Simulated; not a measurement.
# Br on Nb(110), hollow start, 2x2 cell: photoemission fingerprints

Aim: how the adsorbate changes the work function, the valence spectrum and the core levels in Br on Nb(110), hollow start, 2x2 cell.

Method: DFT, PBE, plane-wave PAW, default files, scalar-relativistic.

This is a report of a sequence of runs, with most program output left out.

### 1. Set-up

The cell holds 4 atoms: 4 Nb. Cell: a = 3.310 Å, b = 2.867 Å, c = 22.022 Å, α = 90.0°, β = 90.0°, γ = 54.7°. It derives from Nb. Vacuum lies along c.

### 2. The clean face

The clean face is the reference for what the added atoms change.

input.yaml reads:

```yaml
crystal:
  lattice:
    - [3.31, 0.0, 0.0]
    - [1.655, 2.3405234457, 0.0]
    - [0.0, 0.0, 22.0215703372]
  atoms:
    - { symbol: Nb, position: [0.0, 0.0, 0.659424833] }
    - { symbol: Nb, position: [0.5, 0.0, 0.553141611] }
    - { symbol: Nb, position: [0.0, 0.0, 0.446858389] }
    - { symbol: Nb, position: [0.5, 0.0, 0.340575167] }
kpoints:
  mp_grid: { grid: [16, 16, 1] }
scf:
  occupations: { method: fermi_dirac, width: 0.05 }
  n_extra_bands: 12
hamiltonian:
  xc: pbe
  pseudopotentials: { kind: paw }
output:
  forces: true
  write_potential: true
  volumetric_format: []
  dos:
    projected: true
    de: 0.05
    e_range: [-30, 12]
    method: { smearing: { sigma: 0.1, scheme: gaussian } }
efield:
  axis: 3
  dipole_correction: true
relax:
  f_tol: 0.03
  max_steps: 50
  constraints: [{ sites: [2, 3] }]
```

Launch:

```console
dft run input.yaml --threads 8 --pin off --max-ram 20480MiB --backend cpu --events-out ev --progress --plain --runs-dir out
```

It took 17 s on 8 threads of Arm Neoverse V1, shared host; peak memory 0.85 GiB.

Relaxation path:

| step | energy less that of the first step (eV) | largest force component (eV/Å) |
| --- | --- | --- |
| 1 | 0.0000 | 0.4081 |
| 2 | -0.0008 | 0.5159 |
| 3 | -0.0245 | 0.0189 |
| 4 | -0.0245 | 0.0187 |

The run keeps the 4 symmetry operations that it works with, so distortions that break them were not tested.

The atoms that moved most (Å):

| atom | dx | dy | dz | length |
| --- | --- | --- | --- | --- |
| Nb1 | 0.000 | 0.000 | -0.101 | 0.101 |
| Nb2 | 0.000 | 0.000 | 0.012 | 0.012 |

The relaxed structure:

```xyz
4
Lattice="3.3100 0.0000 0.0000 1.6550 2.3405 0.0000 0.0000 0.0000 22.0216" Properties=species:S:1:pos:R:3
Nb    0.0000    0.0000   14.4201
Nb    1.6550    0.0000   12.1932
Nb    0.0000    0.0000    9.8405
Nb    1.6550    0.0000    7.5000
```

Numbers from this step:

| Quantity | Value |
| --- | --- |
| free energy | -18207.1281 eV |
| energy at zero smearing | -18207.1062 eV |
| smearing term TS | 0.04368 eV |
| Fermi energy | 5.103 eV |
| symmetry operations | 4 |
| zero of energy | Fermi level |
| share of occupied states in no projected shell | 0.0074 of the occupied states in the window |
| DOS at the Fermi level | 5.204 states/eV/cell |
| work function, upper face | 4.479 eV |
| work function, lower face | 4.537 eV |

The DOS has structure finer than the step of the table below, so its rows give means over 1 eV, whole bins alone (the curve runs from -30.0 to 3.02 eV). Peaks (eV: height): total -2.7: 6.11, -1.5: 8.36, -0.5: 7.30, 1.7: 4.70; Nb 4d -2.4: 5.05, -1.5: 8.11, -0.5: 6.23, 1.7: 4.15; Nb 5s -3.4: 1.41, -2.7: 1.05, -0.5: 0.848, 0.1: 0.748; Nb 5p* 0.2: 0.340, 0.8: 0.302, 1.2: 0.310, 1.5: 0.378.

* holds the states left over by the projection beside any projected weight of its own. The DOS by E, zero at the Fermi level; means over each step; values in states/eV/cell:

| E (eV) | total | Nb 4d | Nb 5s | Nb 5p* | Nb 4p |
| --- | --- | --- | --- | --- | --- |
| -7 | 0 | 0 | 0 | 0 | 0 |
| -6 | 0.0131 | 6.6e-5 | 0.0129 | 1.7e-4 | 0 |
| -5 | 0.269 | 0.00689 | 0.256 | 0.00671 | 0 |
| -4 | 0.812 | 0.217 | 0.571 | 0.0245 | 0 |
| -3 | 4.56 | 3.47 | 1.00 | 0.0830 | 0 |
| -2 | 4.50 | 4.10 | 0.310 | 0.0877 | 0 |
| -1 | 6.63 | 6.15 | 0.333 | 0.142 | 0 |
| 0 | 5.50 | 4.67 | 0.596 | 0.238 | 0 |
| 1 | 3.29 | 2.71 | 0.322 | 0.258 | 0 |
| 2 | 4.69 | 4.22 | 0.233 | 0.230 | 0 |

From the Fermi level. The planar mean, electrostatic potential by z:

| z (Å) | planar mean, electrostatic potential (eV) |
| --- | --- |
| 0.0 | 4.51 |
| 0.5 | 4.52 |
| 1.0 | 4.53 |
| 1.5 | 4.54 |
| 2.0 | 4.54 |
| 2.5 | 4.54 |
| 3.0 | 4.54 |
| 3.5 | 4.53 |
| 4.0 | 4.51 |
| 4.5 | 4.47 |
| 5.0 | 4.31 |
| 5.5 | 3.84 |
| 6.0 | 2.46 |
| 6.5 | -1.64 |
| 7.0 | -13.3 |
| 7.5 | -21.6 |
| 8.0 | -12.9 |
| 8.5 | -1.81 |
| 9.0 | -4.12 |
| 9.5 | -17.0 |
| 10.0 | -20.4 |
| 10.5 | -8.39 |
| 11.0 | -1.02 |
| 11.5 | -7.48 |
| 12.0 | -19.8 |
| 12.5 | -17.8 |
| 13.0 | -5.12 |
| 13.5 | -3.20 |
| 14.0 | -15.1 |
| 14.5 | -21.4 |
| 15.0 | -11.1 |
| 15.5 | -0.662 |
| 16.0 | 2.75 |
| 16.5 | 3.90 |
| 17.0 | 4.29 |
| 17.5 | 4.42 |
| 18.0 | 4.46 |
| 18.5 | 4.47 |
| 19.0 | 4.48 |
| 19.5 | 4.48 |
| 20.0 | 4.48 |
| 20.5 | 4.48 |
| 21.0 | 4.48 |
| 21.5 | 4.49 |

Recipe: projected DOS times atomic cross section and asymmetry factor (unpolarised light, 54.7° from the beam), occupied states only, Fermi edge at 300 K, a Lorentzian width of 0.05 eV growing by 0 eV per eV of binding energy, and a resolution of 0.2 eV. Each atom is damped by exp[−depth/(λ cos θ)], θ = 75° from the normal, λ from the universal curve. Curves are cut 10 eV under the photon energy, above any shell that the free atom's threshold puts out of reach, or at the lower edge of the window: 11.2 eV at 21.2 eV, 30 eV at 60 eV, 30 eV at 1486.7 eV and 30 eV at 8047.8 eV. Matrix elements of the solid and inelastic losses aren't modelled, nor non-dipole terms, which matter above 3 keV.

How the area divides among the shells (%):

| shell | 21.2 eV | 60 eV | 1486.7 eV | 8047.8 eV |
| --- | --- | --- | --- | --- |
| Nb 5s | 0.1 | 2.2 | 2.6 | 9.5 |
| Nb 4p | 0.0 | 20.0 | 46.8 | 75.4 |
| Nb 4d | 99.9 | 77.7 | 50.4 | 14.9 |

The window's lower edge cuts through Nb 4p, so the shares at energies that reach it are artefacts of the cut.

Cross sections used, in Mb an electron:

| shell | 21.2 eV | 60 eV | 1486.7 eV | 8047.8 eV |
| --- | --- | --- | --- | --- |
| Nb 5s | 0.024 | 0.022 | 2.0e-4 | 7.0e-6 |
| Nb 4p | - | 0.25 | 0.0026 | 4.0e-5 |
| Nb 4d | 5.1 | 0.14 | 6.5e-4 | 1.8e-6 |

At the Fermi level the DOS is 5.20 states/eV a cell, and on the broadened curves Nb 4d holds 85 % of the total there.

### 3. Relaxing the atoms

System of this step: Nb16Br. The cell holds 17 atoms: 1 Br and 16 Nb. Cell: a = 6.620 Å, b = 5.733 Å, c = 23.772 Å, α = 90.0°, β = 90.0°, γ = 54.7°. It derives from Nb. How the cell was made: adsorbate; added: Br; site: hollow; coverage 0.25 monolayer; cell: 2x2; on one face. Regions: ad, 1 atom (1 Br); L1, 4 atoms (4 Nb); L2, 4 atoms (4 Nb); L3, 4 atoms (4 Nb); rest, 4 atoms (4 Nb). Vacuum lies along c.

The cut or typed positions aren't at rest, and spectra shift with geometry, so the relaxation comes first. 8 atoms are held to stand for the bulk. A dipole correction cancels the field between unlike faces.

input.yaml reads:

```yaml
crystal:
  lattice:
    - [6.62, 0.0, 0.0]
    - [3.31, 4.6810468915, 0.0]
    - [0.0, 0.0, 23.7715703372]
  atoms:
    - { symbol: Br, position: [0.187694812, 0.125, 0.684497074] }
    - { symbol: Nb, position: [0.0, 0.0, 0.610879724] }
    - { symbol: Nb, position: [0.5, 0.0, 0.610879724] }
    - { symbol: Nb, position: [0.0, 0.5, 0.610879724] }
    - { symbol: Nb, position: [0.5, 0.5, 0.610879724] }
    - { symbol: Nb, position: [0.75, 0.5, 0.512420792] }
    - { symbol: Nb, position: [0.25, 0.5, 0.512420792] }
    - { symbol: Nb, position: [0.75, 0.0, 0.512420792] }
    - { symbol: Nb, position: [0.25, 0.0, 0.512420792] }
    - { symbol: Nb, position: [0.0, 0.0, 0.413961859] }
    - { symbol: Nb, position: [0.5, 0.0, 0.413961859] }
    - { symbol: Nb, position: [0.0, 0.5, 0.413961859] }
    - { symbol: Nb, position: [0.5, 0.5, 0.413961859] }
    - { symbol: Nb, position: [0.75, 0.5, 0.315502926] }
    - { symbol: Nb, position: [0.25, 0.5, 0.315502926] }
    - { symbol: Nb, position: [0.75, 0.0, 0.315502926] }
    - { symbol: Nb, position: [0.25, 0.0, 0.315502926] }
kpoints:
  mp_grid: { grid: [6, 6, 1] }
scf:
  occupations: { method: fermi_dirac, width: 0.05 }
  n_extra_bands: 14
hamiltonian:
  xc: pbe
  pseudopotentials: { kind: paw }
output:
  forces: true
  write_potential: true
  volumetric_format: []
efield:
  axis: 3
  dipole_correction: true
relax:
  f_tol: 0.03
  max_steps: 45
  constraints: [{ sites: [9, 10, 11, 12, 13, 14, 15, 16] }]
```

It took 3.1 min on 8 threads; peak memory 3.8 GiB.

This run has no spin polarisation although its electron count is odd.

Relaxation path:

| step | energy less that of the first step (eV) | largest force component (eV/Å) |
| --- | --- | --- |
| 1 | 0.0000 | 3.6105 |
| 2 | -0.6192 | 0.7053 |
| 3 | -0.7131 | 0.2806 |
| 4 | -0.7308 | 0.0749 |
| 5 | -0.7354 | 0.1136 |
| 6 | -0.7314 | 0.1057 |
| 7 | -0.7375 | 0.0166 |

Relaxation step 6 was tried and not accepted.

The atoms that moved most (Å):

| atom | dx | dy | dz | length |
| --- | --- | --- | --- | --- |
| Br1 | -0.001 | -0.233 | 0.225 | 0.324 |
| Nb5 | 0.000 | -0.043 | -0.133 | 0.140 |
| Nb3 | 0.096 | -0.010 | -0.040 | 0.105 |
| Nb2 | -0.096 | -0.010 | -0.040 | 0.105 |
| Nb4 | 0.000 | 0.062 | -0.076 | 0.098 |
| Nb8 | 0.000 | -0.001 | -0.060 | 0.060 |
| Nb9 | 0.000 | 0.002 | 0.043 | 0.043 |
| Nb7 | 0.002 | 0.000 | 0.011 | 0.011 |

This step gave:

```yaml
free_energy: -75614.5740 eV
energy_at_zero_smearing: -75614.4940 eV
smearing_term_ts: 0.1600 eV
fermi_energy: 4.870 eV
symmetry_operations: 1
work_function_upper_face: 4.138 eV
work_function_lower_face: 4.526 eV
```

The relaxation ends 43 meV an atom lower, with a largest force component of 0.017 eV/Å on the free atoms. For the work function, upper face, step 2 gave 4.48 eV; this run, with 17 atoms, gives 4.14 eV (-8 %).

### 4. Bands by layer

The main run: bands along the zone's path, each state's share in the top and middle regions, the DOS and the planar potential. The cell holds 4 small cells, so the bands are unfolded.

input.yaml reads:

```yaml
crystal:
  lattice:
    - [6.62, 0.0, 0.0]
    - [3.31, 4.6810468915, 0.0]
    - [0.0, 0.0, 23.7715703372]
  atoms:
    - { symbol: Br, position: [0.2124143094, 0.075173589, 0.6939646347] }
    - { symbol: Nb, position: [-0.0134577972, -0.002099618, 0.6091938016] }
    - { symbol: Nb, position: [0.51555776, -0.002100235, 0.6091938347] }
    - { symbol: Nb, position: [-0.0066596222, 0.5133199652, 0.6076838776] }
    - { symbol: Nb, position: [0.5045675824, 0.4908663013, 0.6052641177] }
    - { symbol: Nb, position: [0.7497140252, 0.5000049985, 0.51286739] }
    - { symbol: Nb, position: [0.2502779491, 0.5000045309, 0.5128675673] }
    - { symbol: Nb, position: [0.7501129464, -0.0002276666, 0.5099006324] }
    - { symbol: Nb, position: [0.2498250207, 0.0003461603, 0.5142269739] }
    - { symbol: Nb, position: [0.0, 0.0, 0.413961859] }
    - { symbol: Nb, position: [0.5, 0.0, 0.413961859] }
    - { symbol: Nb, position: [0.0, 0.5, 0.413961859] }
    - { symbol: Nb, position: [0.5, 0.5, 0.413961859] }
    - { symbol: Nb, position: [0.75, 0.5, 0.315502926] }
    - { symbol: Nb, position: [0.25, 0.5, 0.315502926] }
    - { symbol: Nb, position: [0.75, 0.0, 0.315502926] }
    - { symbol: Nb, position: [0.25, 0.0, 0.315502926] }
kpoints:
  mp_grid: { grid: [8, 8, 1] }
scf:
  occupations: { method: fermi_dirac, width: 0.05 }
  n_extra_bands: 21
hamiltonian:
  xc: pbe
  pseudopotentials: { kind: paw }
output:
  forces: true
  write_potential: true
  volumetric_format: []
  efg: { contact_densities: true }
  dos:
    projected:
      site_lists:
        adsorbate: [0]
        layer_1: [1, 2, 3, 4]
        layer_2: [5, 6, 7, 8]
        layer_3: [9, 10, 11, 12]
        other_layers: [13, 14, 15, 16]
    de: 0.05
    e_range: [-30, 12]
    method: { smearing: { sigma: 0.15, scheme: gaussian } }
  eigenstates:
    kpoints:
      - [0.0, 0.0, 0.0]
      - [-0.125, 0.0, 0.0]
      - [-0.25, 0.0, 0.0]
      - [-0.375, 0.0, 0.0]
      - [0.5, 0.0, 0.0]
      - [0.375, 0.0, 0.0]
      # [... 20 more points ...]
      - [-0.14285714, 0.14285714, 0.0]
      - [-0.07142857, 0.07142857, 0.0]
    e_range: [-8.0, 4.0]
    unfold:
      supercell_matrix: [[2, 0, 0], [0, 2, 0], [0, 0, 1]]
      layers:
        axis: 3
        edges: [0.147235, 0.438797, 0.438897, 0.559644, 0.559744, 0.862231]
efield:
  axis: 3
  dipole_correction: true
```

Run time: 1.9 min. Hardware: 8 threads; peak memory 5.3 GiB.

This step gave:

| Item | Value |
| --- | --- |
| free energy | -75614.5351 eV |
| energy at zero smearing | -75614.4490 eV |
| smearing term TS | 0.1722 eV |
| Fermi energy | 4.872 eV |
| symmetry operations | 2 |
| share of occupied states in no projected shell | 0.0075 of the occupied states in the window |
| DOS at the Fermi level | 21.16 states/eV/cell |
| work function, upper face | 4.135 eV |
| work function, lower face | 4.533 eV |

A(k,E), total over k along the path and E. Zero: Fermi level.

Ten even steps from '0' (0.02 eV⁻¹) to '9' (5.88 eV⁻¹), each cell a mean:
```
320312456643431121345533311233
121232236532111023222532221321
121145556631013014556211354221
423246689531232324666323523434
134665579312223566557955322431
125876555422212687555774345521
236543343343224654334565356442
886444321211387544432257765668
321111100331122111110134577533
233310002453323321000245676443
443330013455443332001334421334
443232133147544323113221000144
222123431213422222442110000012
000212212000000111221100000000
000111111000000011111100000000
111122121111111112112111111111
000112211000000111221100000000
000001110000000000110000000000
000000000000000000000000000000
000000000000000000000000000000
000000000000000000000000000000
000000000000000000000000000000
```
Columns: k along the path (Å⁻¹) from 0 to 5.89 (not evenly spaced); rows upwards: E (eV) from -7.7 to 1.71.

A(k,E), top over k along the path and E. Zero: Fermi level.

Values in eV⁻¹, 12 rows by 16 columns, each cell a mean:
```
0.47 0.34 0.48 0.59 0.97 0.86 0.63 0.44 0.39 0.47 0.63 0.88 0.57 0.51 0.48 0.53
0.36 0.35 0.63 0.70 1.19 0.74 0.23 0.41 0.33 0.68 0.74 0.58 0.42 0.81 0.72 0.38
0.38 0.80 0.83 0.87 1.14 0.48 0.43 0.41 0.88 0.83 0.89 1.05 0.81 0.57 0.73 0.41
0.56 0.81 0.80 0.71 0.66 0.51 0.40 0.61 0.84 0.77 0.73 0.92 0.95 0.77 0.83 0.56
0.60 0.51 0.46 0.42 0.29 0.52 0.35 0.57 0.50 0.46 0.40 0.41 0.75 0.87 0.84 0.65
0.76 0.66 0.39 0.23 0.48 0.72 0.77 0.75 0.63 0.33 0.25 0.49 0.63 0.65 0.55 0.74
0.42 0.35 0.43 0.48 0.33 0.33 0.57 0.42 0.34 0.46 0.47 0.30 0.16 0.12 0.14 0.39
0.17 0.15 0.22 0.29 0.16 0.14 0.23 0.16 0.16 0.24 0.28 0.15 0.12 0.12 0.12 0.17
0.62 0.60 0.47 0.39 0.56 0.65 0.66 0.61 0.59 0.44 0.40 0.59 0.67 0.67 0.65 0.62
0.18 0.20 0.36 0.45 0.27 0.19 0.19 0.19 0.21 0.40 0.44 0.23 0.14 0.14 0.15 0.18
0.03 0.03 0.04 0.05 0.03 0.03 0.03 0.03 0.03 0.04 0.05 0.03 0.02 0.02 0.02 0.03
0.01 0.01 0.01 0.02 0.01 0.01 0.01 0.01 0.01 0.02 0.02 0.01 0.01 0.01 0.01 0.01
```
Columns: k along the path (Å⁻¹) from 0 to 5.89 (not evenly spaced); rows upwards: E (eV) from -7.7 to 1.71.

A(k,E), middle over k along the path and E. Zero: Fermi level.

Ten even steps from '_' (0.01 eV⁻¹) to '@' (1.78 eV⁻¹), each cell a mean:
```
::..__....::----**==--::--::____....--------::..::....::::::
__..__..--::::--==--....__....__::--::::::--....::........__
......__--++++++====..____..::__..==++++**::........::......
==--::..--**%%@@##--......==::::::==##%%##--::--::__....--++
::--==++**++==++%%::......::====++**====##@@++--::....====::
....++##**==----==++--::::..::**##++------****==----==++::..
::--**++--....::==--++--::::==**==::....--++++==--==++====::
%%%%**====----::..::..::==%%%%++==------::::==++**++****##%%
--::..........____--::....--::..........__..====**%%%%++----
::::::--________..++++::::::::--::________::++**##%%@@++--::
::::::::::____..--++**==--::::::--..____..----****--..++--::
++++==::::::..::--::**%%**++++--::--....--::::....____..++++
==----::::------..--..==**------::..----::::::__________..--
______::..::....::____________..::..::::....________________
______..::........______________............________________
________......::__________________::....::__________________
__________..::..__________________..::::..__________________
__________....______________________....____________________
____________________________________________________________
____________________________________________________________
____________________________________________________________
____________________________________________________________
```
Columns: k along the path (Å⁻¹) from 0 to 5.89 (not evenly spaced); rows upwards: E (eV) from -7.7 to 1.71.

A(k,E), bottom over k along the path and E. Zero: Fermi level.

Ten even steps from '_' (0.01 eV⁻¹) to '@' (2.96 eV⁻¹), each cell a mean:
```
--::__--..::--++****==------....::..----==++--==--..__::----
....__..--::..--**++::::__....__::::..::::++--::::::..::::..
..::....--======****--..__..--__..======++::....--++++--::..
--::--..--++++##%%**==....--::--::==++++**::::--++::--==::--
..::==++**++**##%%::..::::..--==++**++**##@@++++--::::==--..
__..==@@##**++++++--::::::__::**%%##**++++**##==::--++++..__
..--++++==------::----::..::--**++==----==++**++--++++==--::
%%##++--------..__::....--%%##==--------....++##**++++++**##
::::....__....____--::....::......__..____..::--++****++--::
::::--::________..==++--::::::--::________::--==++++==--==::
==------::______--==++++====--::--..____..--::----....::--==
--==--::::::..::--..==**++--==--::--....--::....________----
::..::..::--==--....__::--::..::::::====::....____________::
______....::::..::______________....::::....________________
________..........______________............________________
________........__________________......::__________________
__________..::..____________________....____________________
____________________________________________________________
____________________________________________________________
____________________________________________________________
____________________________________________________________
____________________________________________________________
```
Columns: k along the path (Å⁻¹) from 0 to 5.89 (not evenly spaced); rows upwards: E (eV) from -7.7 to 1.71.

[end of part 1 of 2]

[Logs are printed without paths, hosts, clocks, repeated set-up lines and the standing remarks that a program may print on its own settings, such as how far it seeks lower states.]

[Hosts, paths, dates, database ids (printed as entryN), source tags and the programs' standing remarks are cut or masked in the printed files.]

[Maps of the electrostatic potential energy from the program leave out the sawtooth potential of an applied field or a dipole correction, so their vacuum need not be flat; work functions include it.]
